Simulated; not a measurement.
# Dielectric response of SrCl2 (110) films, part 4 of 5

Aim: the electronic and static ε of fluorite SrCl2 (110) from films of several thicknesses in a field.

Plane-wave DFT, PBE, built-in PAW (the session's first sound run).

So far. Step 16 (Response with the atoms held, 27 atoms, units 9): The induced dipole is that of a conductor 15.07 Å thick. Step 17 (Field on, atoms free, 27 atoms, units 9, field 0.05 V/Å): The dipole is 0.195 e·Å, and the gap on the mesh 4.514 eV.

### 18. Field on, atoms free, 27 atoms, units 9, field -0.05 V/Å

The opposite sign, again from the field-free geometry; the difference of the two cancels what relaxes without a field.

The input, input.yaml:

```yaml
crystal:
  lattice:
    - [4.93560533, 0.0, 0.0]
    - [0.0, 6.98, 0.0]
    - [0.0, 0.0, 37.7424213307]
  atoms:
    - { symbol: Sr, position: [0.5, 0.5, 0.2408586397] }
    - { symbol: Cl, position: [0.0, 0.7433339391, 0.2318677755] }
    - { symbol: Cl, position: [0.0, 0.2566660609, 0.2318677755] }
    - { symbol: Sr, position: [0.0, 0.0, 0.2962528895] }
    - { symbol: Cl, position: [0.5, 0.248034033, 0.3014787449] }
    - { symbol: Cl, position: [0.5, 0.751965967, 0.3014787449] }
    - { symbol: Sr, position: [0.5, 0.5, 0.3683806108] }
    - { symbol: Cl, position: [0.0, 0.7517454873, 0.3664500338] }
    - { symbol: Cl, position: [0.0, 0.2482545127, 0.3664500338] }
    - { symbol: Sr, position: [0.0, 0.0, 0.4329022798] }
    - { symbol: Cl, position: [0.5, 0.2508475103, 0.4336513126] }
    - { symbol: Cl, position: [0.5, 0.7491524897, 0.4336513126] }
    - { symbol: Sr, position: [0.5, 0.5, 0.4999999993] }
    - { symbol: Cl, position: [0.0, 0.7515754104, 0.5000000002] }
    - { symbol: Cl, position: [0.0, 0.2484245896, 0.5000000002] }
    - { symbol: Sr, position: [0.0, 0.0, 0.5670977158] }
    - { symbol: Cl, position: [0.5, 0.2508475114, 0.5663486857] }
    - { symbol: Cl, position: [0.5, 0.7491524886, 0.5663486857] }
    - { symbol: Sr, position: [0.5, 0.5, 0.6316193884] }
    - { symbol: Cl, position: [0.0, 0.7517454869, 0.6335499657] }
    - { symbol: Cl, position: [0.0, 0.2482545131, 0.6335499657] }
    - { symbol: Sr, position: [0.0, 0.0, 0.703747108] }
    - { symbol: Cl, position: [0.5, 0.2480340372, 0.6985212563] }
    - { symbol: Cl, position: [0.5, 0.7519659628, 0.6985212563] }
    - { symbol: Sr, position: [0.5, 0.5, 0.7591413609] }
    - { symbol: Cl, position: [0.0, 0.7433339367, 0.7681322292] }
    - { symbol: Cl, position: [0.0, 0.2566660633, 0.7681322292] }
kpoints:
  mp_grid: { grid: [6, 4, 1] }
hamiltonian:
  xc: pbe
scf:
  occupations: { method: fixed }
  convergence: { dr2_threshold: 1.0e-10 }
efield:
  axis: 3
  dipole_correction: true
  ramp_position: 0.97
  ramp_width: 0.06
  amplitude: -0.05
relax:
  f_tol: 0.0006
  max_steps: 70
output:
  write_potential: true
  write_density: true
  volumetric_format: npy
```

Launch:

```console
$ dft run input.yaml --threads 4 --pin off --max-ram 12288MiB --backend cpu --events-out ev --progress --plain --runs-dir out
```

Numbers of over 12 decimals in the logs are rounded to 6 here.

The log of the run:

```text
[...]
Crystal: 27 atoms, lattice volume = 1300.246 Å³
Basis set: ecut = 420 eV, 25405 PW (Γ), exchange–correlation on 72×96×512 points (8 copies of the dense FFT grid, shifted against one another)
Bands: 135, of which v1, the nominal top of the filled ones, is band 108 counted from 1 (107 counted from 0)
Symmetry: 4 space group operations
k-points: 12 of 24
[...]
- { symbol: Sr, position: [0, 0, 0.566988] }
[...]
- { symbol: Sr, position: [0.5, 0.5, 0.631514] }
[...]
- { symbol: Sr, position: [0, 0, 0.703642] }
    - { symbol: Cl, position: [0.5, 0.247928, 0.698555] }
    - { symbol: Cl, position: [0.5, 0.752072, 0.698555] }
    - { symbol: Sr, position: [0.5, 0.5, 0.759015] }
    - { symbol: Cl, position: [0, 0.743315, 0.768234] }
    - { symbol: Cl, position: [0, 0.256685, 0.768234] }
[key lines of the parts left out:]
SCF converged after 6 iterations
Free energy (F): -51395.467400 eV
Fermi energy:    -0.438620 eV
Dipole field:    D = -0.027125 V/Å  (p = -0.194908 e·Å, saw-weighted, corrected)
```

The job ended after 5 min (4 threads of Arm Neoverse V1, shared host; peak memory 3.7 GiB; 20 min of CPU time).

The steps of the relaxation:

| step | energy less that of the first step (eV) | largest force component (eV/Å) |
| --- | --- | --- |
| 1 | 0.0000 | 0.0443 |
| 2 | -0.0006 | 0.0352 |
| 3 | -0.0013 | 0.0033 |
| 4 | -0.0013 | 0.0021 |
| 5 | -0.0013 | 0.0002 |

Forces are held to the 4 operations that the run works with; a distortion that breaks them can't arise in this run.

Final coordinates:

```xyz
27
Lattice="4.9356 0.0000 0.0000 0.0000 6.9800 0.0000 0.0000 0.0000 37.7424" Properties=species:S:1:pos:R:3
Sr    2.4678    3.4900    9.0861
Cl    0.0000    5.1881    8.7554
Cl    0.0000    1.7919    8.7554
Sr    0.0000    0.0000   11.1761
Cl    2.4678    1.7319   11.3789
Cl    2.4678    5.2481   11.3789
Sr    2.4678    3.4900   13.8986
Cl    0.0000    5.2470   13.8327
Cl    0.0000    1.7330   13.8327
Sr    0.0000    0.0000   16.3342
Cl    2.4678    1.7510   16.3685
Cl    2.4678    5.2290   16.3685
Sr    2.4678    3.4900   18.8667
Cl    0.0000    5.2460   18.8734
Cl    0.0000    1.7340   18.8734
Sr    0.0000    0.0000   21.3995
Cl    2.4678    1.7509   21.3774
Cl    2.4678    5.2291   21.3774
Sr    2.4678    3.4900   23.8349
Cl    0.0000    5.2475   23.9147
Cl    0.0000    1.7325   23.9147
Sr    0.0000    0.0000   26.5571
Cl    2.4678    1.7305   26.3652
Cl    2.4678    5.2495   26.3652
Sr    2.4678    3.4900   28.6471
Cl    0.0000    5.1883   28.9950
Cl    0.0000    1.7917   28.9950
```

The relaxation took 5 steps and lowered the energy by 0.0013 eV; the largest force on the free atoms ends at 2.2e-4 eV/Å.

The dipole is -0.195 e·Å, and the gap on the mesh 4.514 eV.

### 19. Response with the atoms relaxed, 27 atoms, units 9

This step: plane-wave DFT, PBE, built-in PAW; response to a field along the normal, atoms relaxed.

This step gave:

```yaml
equivalent_conductor_thickness_p_eps_0ae: 20.48 Å
inner_field_over_outer_field: 0.1221
local_eps_in_the_middle: 8.192
```

Local field over the applied field, running mean. From the potentials at -0.05 and 0.05 V/Å; running mean over 2.468 Å, taken twice. Local field over applied field against z:

| z (Å) | local field over applied field |
| --- | --- |
| 4 | 0.999 |
| 5 | 0.985 |
| 6 | 0.873 |
| 7 | 0.735 |
| 8 | 0.440 |
| 9 | 0.157 |
| 10 | 0.0259 |
| 11 | -0.0677 |
| 12 | 0.173 |
| 13 | 0.170 |
| 14 | 0.132 |
| 15 | 0.0972 |
| 16 | 0.0827 |
| 17 | 0.122 |
| 18 | 0.119 |
| 19 | 0.126 |
| 20 | 0.119 |
| 21 | 0.116 |
| 22 | 0.0870 |
| 23 | 0.0951 |
| 24 | 0.173 |
| 25 | 0.159 |
| 26 | 0.144 |
| 27 | -0.0512 |
| 28 | 0.0144 |
| 29 | 0.287 |
| 30 | 0.489 |
| 31 | 0.801 |
| 32 | 0.909 |
| 33 | 0.992 |

The induced dipole is that of a conductor 20.48 Å thick.

### 20. Electronic ε from the series

This step: plane-wave DFT, PBE, built-in PAW; permittivity from the thickness series, atoms held.

Each added layer adds t(1 − 1/ε) to the dipole term, so the slope against thickness gives ε without a choice of where the film ends.

Numbers from this step:

* slope: 0.6562
* intercept of the fit: 1.787 Å
* ε of the interior: 2.908

Table of equivalent conductor thickness by distance between the outer atoms:

| distance between the outer atoms (Å) | equivalent conductor thickness (Å) |
| --- | --- |
| 7.72 | 6.85 |
| 12.71 | 10.1 |
| 20.24 | 15.1 |

By hand, from the thinnest and the thickest film: slope = (15.066 − 6.849) / (20.240 − 7.721) = 0.656, so ε = 1/(1 − 0.656) = 2.91.

### 21. Static ε from the series

This step: plane-wave DFT, PBE, built-in PAW; permittivity from the thickness series, atoms relaxed.

The same fit for the relaxed films. The nearer its slope lies to 1, the more ε hangs on small errors.

This step gave:

| Property | Result |
| --- | --- |
| slope | 0.8981 |
| intercept of the fit | 2.298 Å |
| ε of the interior | 9.812 |

The equivalent conductor thickness by distance between the outer atoms:

| distance between the outer atoms (Å) | equivalent conductor thickness (Å) |
| --- | --- |
| 7.72 | 9.23 |
| 20.24 | 20.5 |

By hand, from the thinnest and the thickest film: slope = (20.475 − 9.229) / (20.240 − 7.717) = 0.898, so ε = 1/(1 − 0.898) = 9.81. One nm of such a film has the capacitance of 3.9/9.81 = 0.40 nm of SiO₂ (its equivalent oxide thickness).

### 22. The bulk crystal

This step: plane-wave DFT, PBE, built-in PAW.

System of this step: fluorite SrCl2. The structure is cubic, space group Fm-3m (No. 225). The conventional cell has a = 6.980 Å, b = 6.980 Å, c = 6.980 Å, α = 90.00°, β = 90.00°, γ = 90.00°. Sr has 8 Cl at 3.02 Å nearest. Nearest to Cl lie 4 Sr at 3.02 Å. Farther neighbours and most contacts between anions are not listed.

Band edges are better read in the bulk than in a thin slab, where confinement and surface states shift them. The bulk run gives them against its mean potential.

The input, input.yaml:

```yaml
crystal:
  lattice:
    - [0.0, 3.49, 3.49]
    - [3.49, 0.0, 3.49]
    - [3.49, 3.49, 0.0]
  atoms:
    - { symbol: Sr, position: [0.0, 0.0, 0.0] }
    - { symbol: Cl, position: [0.25, 0.25, 0.25] }
    - { symbol: Cl, position: [0.75, 0.75, 0.75] }
kpoints:
  mp_grid: { grid: [8, 8, 8] }
  band_path: { path: [VBM, CBM], npoints: 1 }
hamiltonian:
  xc: pbe
scf:
  occupations: { method: fixed }
  convergence: { dr2_threshold: 1.0e-09 }
output:
  eigenvalues: true
checkpoint:
  write: bulk.run
  compress: false
  write_wavefunctions: false
```

The log of the run:

```text
[...]
Crystal: 3 atoms, lattice volume = 85.017 Å³
Basis set: ecut = 420 eV, 1687 PW (Γ)
Bands: 16, of which v1, the nominal top of the filled ones, is band 12 counted from 1 (11 counted from 0)
Symmetry: 48 space group operations
[...]
k-points: 29 of 512
[...]
SCF iter   1: F=—  HF=-5710.724458 eV  |F-HF|=—  |Δ(HF+E_count)|=         —  Δρ=3.60e-4  dr2=6.84e-5  ethr=1.77e-3  ⟨swp⟩=6.5  Hψ=2780  notcnv=0  defer=49
[...]
SCF iter   7: F=-5710.725555 eV  HF=-5710.725555 eV  |F-HF|=9.09e-13  |Δ(HF+E_count)|=   2.58e-9  Δρ=3.95e-7  dr2=1.13e-10  ethr=4.17e-12  ⟨swp⟩=5.4  Hψ=2323  notcnv=0
SCF 1 converged in 7 iterations: F = -5710.725555 eV  dr2 = 1.13e-10
[...]
SCF converged after 7 iterations
Free energy (F): -5710.725555 eV
[...]
Internal energy: -5710.725555 eV  (E = F + TS)
E sigma→0 (E₀):  -5710.725555 eV
Fermi energy:    3.085322 eV
[...]
--- Band table (eV; the first three rows and the last of 29) ---
  k-point 0: bands = [... 8 lower, 0.9724, 2.7517, 2.7517, 2.7517, 8.4230, 9.1888, 9.1888, 12.0551]
  k-point 1: bands = [... 8 lower, 1.0805, 2.5657, 2.6656, 2.6656, 8.7747, 9.3130, 9.3130, 11.3182]
  k-point 2: bands = [... 8 lower, 1.3361, 2.1695, 2.4490, 2.4490, 9.5330, 9.5761, 9.5761, 10.8583]
  k-point 28: bands = [... 8 lower, 1.8815, 1.8815, 2.7778, 2.9839, 9.3179, 10.1012, 10.3101, 10.3101]
```

Run time: 1.6 s. Hardware: 4 threads; peak memory 0.37 GiB.

Numbers from this step:

- gap on the k-mesh: 5.338 eV
- gap along the path: 5.338 eV
- smallest direct gap along the path: 5.509 eV
- gap, the smaller of path and mesh: 5.338 eV

The gap is 5.34 eV.

### 23. Band edges against the vacuum, levels PBE

This step: plane-wave DFT, PBE, built-in PAW; band edges against the vacuum, bulk levels by PBE.

System of this step: SrCl2 (110), 9 units. The cell holds 27 atoms: 9 Sr and 18 Cl. Cell: a = 4.936 Å, b = 6.980 Å, c = 37.742 Å, α = 90.0°, β = 90.0°, γ = 90.0°. It derives from SrCl2 (fluorite SrCl2). Vacuum lies along c.

The averaged potential in the middle of the thickest slab ties the bulk's levels to the vacuum level.

The input, align.yaml:

```yaml
surface:
  bulk: { run: bulk.run }
  slab: { run: rel9.run, axis: 3 }
  face: plus
  period: 2.4678
```

Launch:

```console
$ dft align-bands align.yaml -- --threads 4 --pin off
```

The log of the run:

```text
plus face
ionisation energy 6.441 eV
electron affinity 1.104 eV
  bulk: levels by pbe on the potential of pbe; from 17.64 to 20.11 Å its average varies by 0.2304 eV and climbs by +0.0000; the bulk's density to 1.86 % (its layers are strained against the bulk's: take a thicker slab or side, or run the bulk at their strain); the bulk's run parts from the cell's at basis.xc_grid
  vacuum: slopes by 0.0000 eV/Å; line-up 7.3872 eV
  the slab's own level stands +0.254 eV from the bulk's
  of the slab's run: its band edges are its mesh's, and a band can turn off it. A run with kpoints.band_path: { path: [VBM, CBM], npoints: 1 } finds the zone's; the potential's macroscopic average varies by 0.2304 eV from 17.637 to 20.105 Å, more than 0.03 eV: the crystal is too thin there to have an interior, or the window reaches out of it, or the period is not the layers'
```

The job ended after 0.07 s (4 threads).

This step gave:

```
ionisation energy : 6.441 eV
electron affinity : 1.104 eV
slab level shift  : 0.2535 eV
```

Check by hand: ionisation energy less affinity, 6.44 − (1.10) = 5.34 eV, is the bulk gap at this level.

The program warns that the averaged potential varies by 0.23 eV in the slab's middle, which these edges carry as an error.

### 24. The bulk with HSE06

This step: plane-wave DFT, HSE06, built-in PAW.

System of this step: fluorite SrCl2. It takes space group Fm-3m (No. 225, cubic). The conventional cell has a = 6.980 Å, b = 6.980 Å, c = 6.980 Å, α = 90.00°, β = 90.00°, γ = 90.00°. Nearest to Sr lie 8 Cl at 3.02 Å. Nearest to Cl lie 4 Sr at 3.02 Å. Farther neighbours and most contacts between anions are not listed.

A hybrid functional removes part of the gap error, and is affordable in the small bulk cell.

input.yaml, the sections that differ from step 22:

```yaml
kpoints:
  mp_grid: { grid: [6, 6, 6] }
hamiltonian:
  xc: hse06
scf:
  occupations: { method: fixed }
  convergence: { dr2_threshold: 1.0e-08 }
checkpoint:
  write: bulk-hse.run
  compress: false
  write_wavefunctions: false
# crystal, output: as in step 22
```

Launch:

```console
$ dft run input.yaml --threads 4 --pin off --max-ram 12288MiB --backend cpu --events-out ev --progress --plain --runs-dir out
```

The log of the run:

```text
[...]
davidson cushion auto → on  (no smearing: the cushion is to keep the highest requested band from converging to the state above it; pin scf.eigensolver.cushion to override)
Crystal: 3 atoms, lattice volume = 85.017 Å³
Basis set: ecut = 420 eV, 1687 PW (Γ)
Bands: 16, of which v1, the nominal top of the filled ones, is band 12 counted from 1 (11 counted from 0)
Symmetry: 48 space group operations
[...]
k-points: 16 of 216
[...]
SCF iter   1: F=—  HF=-5710.723878 eV  |F-HF|=—  |Δ(HF+E_count)|=         —  Δρ=9.04e-4  dr2=6.00e-4  ethr=1.77e-3  ⟨swp⟩=2.4  Hψ=1954  notcnv=0
[...]
SCF iter   2: F=-5710.723714 eV  HF=-5710.723670 eV  |F-HF|=4.38e-5  |Δ(HF+E_count)|=   2.08e-4  Δρ=2.59e-4  dr2=2.92e-5  ethr=1.23e-7  ⟨swp⟩=2.8  Hψ=1466  notcnv=0  defer=2
SCF 1 stopped early in 2 iterations: F = -5710.723714 eV  dr2 = 2.92e-5
[...]
Exchange kernel: α = 0.2500, screened, ω = 0.2079 Å⁻¹, Wigner–Seitz truncation, v(0) = 1046.9251 eV·Å³, q-mesh 6×6×6, nearest image of the exchange supercell L = 29.61 Å, pair-density grid 18×18×18, without the augmentation charges, whose exchange is taken in its separable form by FFT convolution over the k-point mesh (sized by the pseudopotential files, 27×27×27 at the most), smooth part of the exact exchange by density-matrix convolution
Frozen-core exchange: fock
SCF iter   1: F=—  HF=-5714.928948 eV  |F-HF|=—  |Δ(HF+E_count)|=         —  Δρ=2.93e-3  dr2=7.17e-3  ethr=1.22e-6  ⟨swp⟩=7.7  Hψ=1385  notcnv=0
[...]
SCF iter   5: F=-5714.930162 eV  HF=-5714.930164 eV  |F-HF|=2.29e-6  |Δ(HF+E_count)|=   5.47e-5  Δρ=5.30e-5  dr2=3.81e-6  ethr=8.18e-9  ⟨swp⟩=4.9  Hψ=940  notcnv=0
SCF 2 stopped early in 5 iterations: F = -5714.930162 eV  dr2 = 3.81e-6
[...]
hybrid outer 1: dexx = +4.541e-3 eV, tail = 1.29e-5 eV
[...]
Frozen-core exchange: fock
SCF iter   1: F=—  HF=-5714.930142 eV  |F-HF|=—  |Δ(HF+E_count)|=         —  Δρ=2.38e-5  dr2=2.55e-7  ethr=2.69e-7  ⟨swp⟩=3.1  Hψ=618  notcnv=0
[...]
SCF iter   5: F=-5714.930142 eV  HF=-5714.930142 eV  |F-HF|=8.40e-10  |Δ(HF+E_count)|=   4.03e-9  Δρ=1.09e-6  dr2=1.31e-9  ethr=1.07e-11  ⟨swp⟩=4.0  Hψ=868  notcnv=0
SCF 3 converged in 5 iterations: F = -5714.930142 eV  dr2 = 1.31e-9
hybrid outer 2: dexx = +1.404e-7 eV, tail = 4.78e-9 eV, Δε = 2.27e-3 eV (about 6.31e-5 eV left of the loop's levels)
hybrid SCF converged: 2 outer / 10 inner (+2 warm-up), last move |dexx| = 1.40e-7 eV, tail = 4.78e-9 eV
[...]
Free energy (F): -5714.930142 eV
Frozen-core exchange: fock
[...]
Internal energy: -5714.930142 eV  (E = F + TS)
E sigma→0 (E₀):  -5714.930142 eV
Fermi energy:    2.163068 eV
[...]
--- Band table (eV; the first three rows and the last of 16) ---
  k-point 0: bands = [... 8 lower, -0.1036, 1.8008, 1.8008, 1.8008, 8.7805, 9.7010, 9.7010, 12.5017]
  k-point 1: bands = [... 8 lower, 0.0927, 1.4870, 1.6462, 1.6462, 9.3790, 9.9205, 9.9205, 11.6059]
  k-point 2: bands = [... 8 lower, 0.4675, 0.9444, 1.2940, 1.2940, 10.2699, 10.2699, 10.3265, 11.6482]
  k-point 15: bands = [... 8 lower, 0.4883, 1.2851, 1.8163, 2.0881, 9.4745, 10.7926, 10.9646, 11.1116]
```

It took 11 s on 4 threads; peak memory 2 GiB; 38 s of CPU time.

Numbers from this step:

```
gap on the k-mesh : 6.617 eV
```

The gap is 6.62 eV.

(Continued in part 5 of 5.)

[Logs are printed without paths, hosts, clocks, repeated set-up lines and the standing remarks that a program may print on its own settings, such as how far it seeks lower states.]

[Hosts, paths, dates, database ids (printed as entryN), source tags and the programs' standing remarks are cut or masked in the printed files.]

[Maps of the electrostatic potential energy from the program leave out the sawtooth potential of an applied field or a dipole correction, so their vacuum need not be flat; planar profiles and work functions include it.]
